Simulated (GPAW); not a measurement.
**Local fields in the sheet polarisability of SnSe2 (1T monolayer)**

Wanted: the sheet polarisability of SnSe2 (1T monolayer), with cost.

Calculated with GPAW 26.7.0; LDA and many-body steps on it, plane waves.

Most raw output is cut from this account.

**1. Set-up**

The cell holds 3 atoms: 1 Sn and 2 Se. Cell: a = 3.767 Å, b = 3.767 Å, c = 14.100 Å, α = 90.0°, β = 90.0°, γ = 120.0°. Vacuum lies along c.

Coordinates:

```
Sn Se
1.0
     3.76664    0.00000    0.00000
    -1.88332    3.26201    0.00000
     0.00000    0.00000   14.10000
Sn Se
1 2
Cartesian
  0.0000 0.0000 7.0500
  0.0000 2.1747 8.6276
  1.8833 1.0873 5.4724
```

The structure was relaxed with LDA. The runs that relaxed it are not among those shown.

**2. Empty states on the mesh, 15×15×1 mesh, 230 bands**

This step: GPAW 26.7.0; DFT, LDA, plane waves, PAW.

The sums over transitions need many empty states on a uniform mesh; this step solves for them.

File run.py:

```python
import json
import numpy as np
from gpaw.mpi import world
from gpaw import GPAW

calc = GPAW('gs.gpw').fixed_density(kpts={'size': (15, 15, 1), 'gamma': True},
    nbands=268,
    convergence={'bands': 230},
    txt='nscf.txt')
calc.write('full.gpw', mode='all')
res = {}
kpts = calc.get_ibz_k_points()
res['kpts'] = kpts
res['eigenvalues'] = [calc.get_eigenvalues(kpt=k) for k in range(len(kpts))]
res['n_electrons'] = calc.get_number_of_electrons()

if world.rank == 0:
    with open('result.json', 'w') as f:
        json.dump(res, f, default=lambda x: x.tolist())
```

Command:

```
$ mpirun -n 4 gpaw python run.py
```

Elapsed: 4.5 min, on 4 MPI ranks of Arm Neoverse V1, shared host; peak memory 1.4 GiB.

This step gave:

```
gap                                                           : 0.7114 eV
k of the valence top                                          : 0.1333, 0, 0
k of the conduction bottom                                    : 0.4667, 0, 0
least direct gap                                              : 1.086 eV
k points computed                                             : 27
lowest point of the top converged band, above the valence top : 64.1704 eV
```

On this mesh the gap is 0.711 eV.

**3. RPA response**

The response function is computed on a frequency grid, with local fields up to the given cutoff.

This step: linear response, RPA, on LDA, plane waves, PAW.

File run.py:

```python
import json
import numpy as np
from gpaw.mpi import world
from gpaw.response.df import DielectricFunction

df = DielectricFunction('full.gpw',
    ecut=50,
    nbands=230,
    eta=0.2,
    frequencies={'type': 'nonlinear', 'domega0': 0.05, 'omega2': 10.0},
    intraband=False,
    truncation='2D',
    txt='df.txt')
res = {'optical': {}, 'eels': []}
for d in 'x':
    y0, y = df.get_polarizability(direction=d, xc='RPA', filename=None)
    res['optical'][d] = [y0.real, y0.imag, y.real, y.imag]
res['w'] = df.get_frequencies()
for q_c in [[0.0666666667, 0, 0], [0.2, 0, 0], [0.4666666667, 0, 0], [0.8, 0, 0], [1.2, 0, 0]]:
    res['eels'].append(df.get_eels_spectrum(q_c=q_c, xc='RPA', filename=None))

if world.rank == 0:
    with open('result.json', 'w') as f:
        json.dump(res, f, default=lambda x: x.tolist())
```

Command:

```
$ mpirun -n 4 gpaw python run.py
```

Wall time 3.1 min (4 MPI ranks); peak memory 2.6 GiB; 12 min of CPU time.

Numbers from this step:

```yaml
static_polarisability_of_the_sheet_a: 4.858
the_same_without_local_fields: 5.462
```

The static value is 4.86.

The Im polarisability of the sheet has structure finer than the step of the table below, so its rows give means over 1 eV, whole bins alone (the curve runs from 0 to 39.8 eV). Peaks (eV: height): xx, no local fields 3.6: 8.64, 4.4: 8.06; xx, local fields 3.6: 7.53, 4.4: 7.17.

RPA, broadening 0.2 eV. Table of Im polarisability of the sheet by photon energy; means over each step:

```csv
photon energy (eV),"xx, no local fields (Å)","xx, local fields (Å)"
1,0.502,0.473
2,2.24,2.03
3,5.97,4.95
4,7.49,6.60
5,5.74,4.94
6,4.47,4.09
7,2.25,2.47
8,1.96,1.58
9,1.77,1.55
10,1.02,0.976
11,0.815,0.726
12,0.642,0.584
13,0.511,0.457
14,0.382,0.391
15,0.293,0.327
16,0.226,0.260
17,0.175,0.183
18,0.150,0.173
19,0.119,0.159
20,0.107,0.144
21,0.0918,0.125
22,0.0849,0.122
23,0.0754,0.122
24,0.0595,0.102
25,0.0852,0.111
26,0.146,0.143
27,0.117,0.144
28,0.0584,0.0887
29,0.0466,0.0772
30,0.0453,0.0764
31,0.0456,0.0791
32,0.0453,0.0779
33,0.0378,0.0659
34,0.0342,0.0549
35,0.0319,0.0461
36,0.0319,0.0422
37,0.0300,0.0387
38,0.0286,0.0347
39,0.0255,0.0293
```

**4. RPA response, local-field cutoff (15×15×1 mesh, 230 bands, screening to 100 eV, broadening 0.2 eV)**

run.py: that of step 3 with these lines changed.

```diff
@@ -6,3 +6,3 @@
 df = DielectricFunction('full.gpw',
-    ecut=50,
+    ecut=100,
     nbands=230,
@@ -18,3 +18,3 @@
 res['w'] = df.get_frequencies()
-for q_c in [[0.0666666667, 0, 0], [0.2, 0, 0], [0.4666666667, 0, 0], [0.8, 0, 0], [1.2, 0, 0]]:
+for q_c in [[0.4666666667, 0, 0]]:
     res['eels'].append(df.get_eels_spectrum(q_c=q_c, xc='RPA', filename=None))
```

Command:

```
$ mpirun -n 4 gpaw python run.py
```

Wall time 1.7 min (4 MPI ranks); peak memory 11 GiB; 6.7 min of CPU time.

Numbers from this step:

```yaml
static_polarisability_of_the_sheet_a: 4.774
the_same_without_local_fields: 5.462
```

The static value is 4.77.

The Im polarisability of the sheet has structure finer than the step of the table below, so its rows give means over 1 eV, whole bins alone (the curve runs from 0 to 39.8 eV). Peaks (eV: height): xx, no local fields 3.6: 8.64, 4.4: 8.06; xx, local fields 3.6: 7.23, 4.4: 6.98.

RPA, broadening 0.2 eV. The Im polarisability of the sheet by photon energy; means over each step:

```csv
photon energy (eV),"xx, no local fields (Å)","xx, local fields (Å)"
1,0.502,0.466
2,2.24,1.98
3,5.97,4.74
4,7.49,6.36
5,5.74,4.92
6,4.47,4.12
7,2.25,2.65
8,1.96,1.62
9,1.77,1.55
10,1.02,0.976
11,0.815,0.726
12,0.642,0.587
13,0.511,0.461
14,0.382,0.392
15,0.293,0.329
16,0.226,0.261
17,0.175,0.184
18,0.150,0.173
19,0.119,0.158
20,0.107,0.144
21,0.0918,0.125
22,0.0849,0.123
23,0.0754,0.122
24,0.0595,0.101
25,0.0852,0.110
26,0.146,0.141
27,0.117,0.145
28,0.0584,0.0895
29,0.0466,0.0773
30,0.0453,0.0762
31,0.0456,0.0788
32,0.0453,0.0776
33,0.0378,0.0657
34,0.0342,0.0549
35,0.0319,0.0463
36,0.0319,0.0425
37,0.0300,0.0389
38,0.0286,0.0349
39,0.0255,0.0295
```

**5. RPA response, fewer bands (15×15×1 mesh, 18 bands, screening to 50 eV, broadening 0.2 eV)**

run.py: that of step 4 with these lines changed.

```diff
@@ -6,4 +6,4 @@
 df = DielectricFunction('full.gpw',
-    ecut=100,
-    nbands=230,
+    ecut=50,
+    nbands=18,
     eta=0.2,
@@ -18,3 +18,3 @@
 res['w'] = df.get_frequencies()
-for q_c in [[0.4666666667, 0, 0]]:
+for q_c in []:
     res['eels'].append(df.get_eels_spectrum(q_c=q_c, xc='RPA', filename=None))
```

Command:

```
$ mpirun -n 4 gpaw python run.py
```

Elapsed: 5.5 s, on 4 MPI ranks; peak memory 1.9 GiB; 22 s of CPU time.

Numbers from this step:

| Property | Result |
| --- | --- |
| static polarisability of the sheet (Å) | 4.622 |
| the same without local fields | 5.127 |

**6. RPA response, scissors (15×15×1 mesh, 230 bands, screening to 50 eV, broadening 0.2 eV)**

run.py: that of step 5 with these lines changed.

```diff
@@ -7,3 +7,3 @@
     ecut=50,
-    nbands=18,
+    nbands=230,
     eta=0.2,
@@ -12,2 +12,3 @@
     truncation='2D',
+    eshift=1.5,
     txt='df.txt')
```

Command:

```
$ mpirun -n 4 gpaw python run.py
```

The job ended after 22 s (4 MPI ranks; peak memory 2.2 GiB).

Numbers from this step:

```
static polarisability of the sheet (Å) : 3.535
the same without local fields          : 3.930
```

The static value is 3.53.

RPA, broadening 0.2 eV. The Im polarisability of the sheet by photon energy; read off at these points:

```csv
photon energy (eV),"xx, no local fields (Å)","xx, local fields (Å)"
0.0,0,0
1.0,0.0627,0.0560
2.0,0.192,0.174
3.0,1.20,1.14
4.0,3.65,3.19
5.0,8.96,7.47
5.8,7.98,7.06
6.0,7.62,6.89
7.0,4.91,3.90
8.0,3.30,3.71
9.0,1.78,1.72
10.0,2.20,1.75
11.0,1.37,1.36
12.0,0.857,0.796
13.0,0.760,0.697
14.0,0.587,0.530
15.0,0.449,0.418
16.0,0.319,0.366
17.0,0.256,0.304
18.0,0.197,0.241
19.0,0.173,0.173
20.0,0.134,0.178
21.0,0.119,0.157
22.0,0.0960,0.137
23.0,0.0925,0.132
24.0,0.0845,0.132
25.0,0.0630,0.119
26.0,0.0648,0.104
27.0,0.112,0.126
28.0,0.170,0.166
29.0,0.0759,0.111
30.0,0.0491,0.0809
31.0,0.0460,0.0793
32.0,0.0459,0.0810
33.0,0.0454,0.0794
34.0,0.0418,0.0771
35.0,0.0356,0.0619
36.0,0.0335,0.0522
37.0,0.0317,0.0449
38.0,0.0313,0.0422
39.0,0.0298,0.0379
```

**7. RPA response, unknown integration mode (15×15×1 mesh, 230 bands, screening to 30 eV, broadening 0.2 eV)**

run.py: that of step 6 with these lines changed.

```diff
@@ -6,3 +6,3 @@
 df = DielectricFunction('full.gpw',
-    ecut=50,
+    ecut=30,
     nbands=230,
@@ -12,3 +12,3 @@
     truncation='2D',
-    eshift=1.5,
+    integrationmode='gaussian',
     txt='df.txt')
```

Command:

```
$ mpirun -n 4 gpaw python run.py
```

Run time: 12 s. Hardware: 4 MPI ranks; peak memory 0.64 GiB.

The run stopped with an error after 12 s.

The program's words: ValueError: Integration mode "gaussian" not implemented.

The fault put into this input: unknown integration mode.

**8. The runs together**

Times are wall times on 4 MPI ranks of Arm Neoverse V1, shared host, good to a factor of about two.

The polarisability of a sheet is α = (ε − 1) L / 4π, with L the height of the cell, and does not depend on L.

```csv
run,static polarisability (Å),without local fields,time
RPA response,4.86,5.46,3.1 min
"RPA response, local-field cutoff (15×15×1 mesh, 230 bands, screening to 100 eV, broadening 0.2 eV)",4.77,5.46,1.7 min
"RPA response, fewer bands (15×15×1 mesh, 18 bands, screening to 50 eV, broadening 0.2 eV)",4.62,5.13,5.5 s
"RPA response, scissors (15×15×1 mesh, 230 bands, screening to 50 eV, broadening 0.2 eV)",3.53,3.93,22 s
```

**9. Summary of results**

```json
{
  "RPA response": "static polarisability (Å) 4.86",
  "RPA response, local-field cutoff (15×15×1 mesh, 230 bands, screening to 100 eV, broadening 0.2 eV)": "static polarisability (Å) 4.77",
  "RPA response, fewer bands (15×15×1 mesh, 18 bands, screening to 50 eV, broadening 0.2 eV)": "static polarisability (Å) 4.62",
  "RPA response, scissors (15×15×1 mesh, 230 bands, screening to 50 eV, broadening 0.2 eV)": "static polarisability (Å) 3.53"
}
```

In words: In the optical limit the electronic static polarisability (Å) is 4.86, against 5.46 without local fields. RPA response, local-field cutoff (15×15×1 mesh, 230 bands, screening to 100 eV, broadening 0.2 eV): static polarisability (Å) = 4.77. RPA response, fewer bands (15×15×1 mesh, 18 bands, screening to 50 eV, broadening 0.2 eV): static polarisability (Å) = 4.62. RPA response, scissors (15×15×1 mesh, 230 bands, screening to 50 eV, broadening 0.2 eV): static polarisability (Å) = 3.53. ε(0) converges slowly with a Γ-centred mesh, and this one is not shown settled. Unless a shift is named, the levels are those of the density functional, and only a kernel with a long-range part can bind an exciton.

[Paths, hosts, dates, memory and timing lines, banners, echoed tables and standing remarks are left out of the program output.]

[Logs are printed without paths, hosts, clocks, repeated set-up lines and the standing remarks that a program may print on its own settings, such as how far it seeks lower states.]

[Runs of the session that timed out or met a known fault of the program may be left out.]

[Hosts, paths, dates, database ids (printed as entryN), source tags and the programs' standing remarks are cut or masked in the printed files.]
